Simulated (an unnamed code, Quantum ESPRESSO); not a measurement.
# 2H-MoSe2, 2 layers, AA' stacking against a metal electrode: the electrode's level over the Fermi level at a withheld member of a series

How the rows were computed: Quantum ESPRESSO 7.5, PBE, GBRV ultrasoft. The slab is relaxed neutral under PBE-D3(BJ), then held. ESM with bc3: vacuum below and a metal electrode about 6 Å above the top atoms. Fermi-Dirac smearing of 0.004 Ry and a dense mesh. Charges are set per cell from the starting area. The series steps the charge of the slab (positive: electrons removed).

| charge of the slab | electrode's level over the Fermi level (eV) |
| --- | --- |
| 1 ×10¹³ e/cm² | 6.010 |
| 2 ×10¹³ e/cm² | 7.032 |
| 3 ×10¹³ e/cm² | 8.036 |
| 4.5 ×10¹³ e/cm² | 9.525 |
| 7 ×10¹³ e/cm² | 11.994 |
| 8 ×10¹³ e/cm² | 12.981 |

To predict: What is the electrode's level over the Fermi level at 6 ×10¹³ e/cm²?

**Worked estimate.** The rows at 4.5 ×10¹³ e/cm² and 7 ×10¹³ e/cm² give a slope of (11.994 − (9.525))/(7 − (4.5)) = 0.9876, so a straight line gives 11.006 eV. A parabola through these and the row at 3 ×10¹³ e/cm² gives 11.008 eV.

**Check.** 11.006 eV. The line misses by 0.000 and the parabola by +0.002 eV. Both misses are under 5 % of the step from the nearer row.

Caveats: Vacuum fills the gap; ions don't answer the charge; added electrons can spill towards the electrode at the most negative charges. Charges count on the starting cell, which the relaxation changed by some per cent. Members without a usable value, or on the other side of zero field or charge, are not listed.

Measured cost of this study's runs, whether or not they are used above (Quantum ESPRESSO's pw.x, SCF, PBE, MoSe2, 6 atoms, k-mesh 24×24×1, cutoff 40 Ry): 10 runs, 4.4 to 5.6 min each, on 4 MPI ranks of Arm Neoverse V1, shared host.
